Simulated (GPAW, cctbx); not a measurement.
# What do these deviations say about the bonding?

6H SiC, P6_3mc (no. 186), a = 3.1011 Å, b = 3.1011 Å, c = 15.2186 Å, α = 90.00°, β = 90.00°, γ = 120.00°.

| atom | mult. | x | y | z |
| --- | --- | --- | --- | --- |
| Si1 | 2 | 0 | 0 | 0 |
| Si2 | 2 | 1/3 | 2/3 | 0.1667 |
| Si3 | 2 | 2/3 | 1/3 | 0.3332 |
| C1 | 2 | 0 | 0 | 0.1253 |
| C2 | 2 | 1/3 | 2/3 | 0.2917 |
| C3 | 2 | 2/3 | 1/3 | 0.4582 |

The start was typed in with rough parameters and relaxed.

Absolute values of the static structure factors of the conventional cell from DFT (PBE, GPAW) against free spherical atoms, in electrons:

```csv
hkl,d (Å),free atoms,crystal
002,7.609,0.12,0.13
004,3.805,0.10,0.11
100,2.686,0.00,0.01
101,2.645,22.16,22.89
006,2.536,62.41,63.61
102,2.533,31.15,31.74
103,2.373,25.91,25.51
104,2.194,17.95,17.21
105,2.014,12.37,12.28
008,1.902,0.26,0.27
```

**Question.** Which way does charge move, and which reflections show it best?

Project each element's phase sum on the total phase. |F| rises if density moves to atoms that scatter in phase and falls if it moves to atoms that scatter against it; the rule is for low angles, since changes of shape take over beyond. Where all elements are in phase the terms compete, and the compactness of the donor's and the acceptor's density matters too.

| hkl | Si in phase | C in phase | change (e) | (%) |
| --- | --- | --- | --- | --- |
| 002 | 0.0 | 0.0 | +0.01 | - |
| 004 | 0.0 | 0.0 | +0.01 | - |
| 100 | 0.0 | 0.0 | +0.01 | - |
| 101 | +1.7 | +1.4 | +0.74 | +3.3 |
| 006 | +5.6 | +2.1 | +1.19 | +1.9 |
| 102 | +2.8 | +1.0 | +0.58 | +1.9 |
| 103 | +3.3 | -1.5 | -0.40 | -1.6 |
| 104 | +3.0 | -3.0 | -0.74 | -4.1 |

Low-angle reflections that set elements apart and change by more than 0.05 e: 103 and 104. The signs fit a gain of density on C and a loss on Si. The best witness is 104, -4.1 %, where C enters with -3.0. The real-space density agrees: Voronoi charges Si +0.39, C -0.39 e. The shortest bond, Si–C, has Δρ = +0.25 e/Å³ at its midpoint, a covalent bond charge.

What the underlying runs cost (SiC), on shared hosts:

| program | run | level | atoms | k-mesh | cutoff | hardware | wall time |
| --- | --- | --- | --- | --- | --- | --- | --- |
| GPAW | relaxation | PBE | 12 | 7×7×2 | 670 eV | 8 MPI ranks of Arm Neoverse V2 | 63 s |
| GPAW | SCF and density | PBE | 12 | 7×7×2 | 550 eV | 8 MPI ranks of Arm Neoverse V2 | 14 s |
| cctbx | structure factors | – | – | – | – | 1 thread of Arm Neoverse V2 | 0.27 s |

Each time is that of one step. Some steps read the files of earlier runs, which need not all be listed here.

[Outputs are excerpts: Python notices, other lines and further rows are left out; steps that failed or that the build refused (PBEsol, TPSS) are not shown.]

[Logs are printed without paths, hosts, clocks, repeated set-up lines and the standing remarks that a program may print on its own settings, such as how far it seeks lower states.]
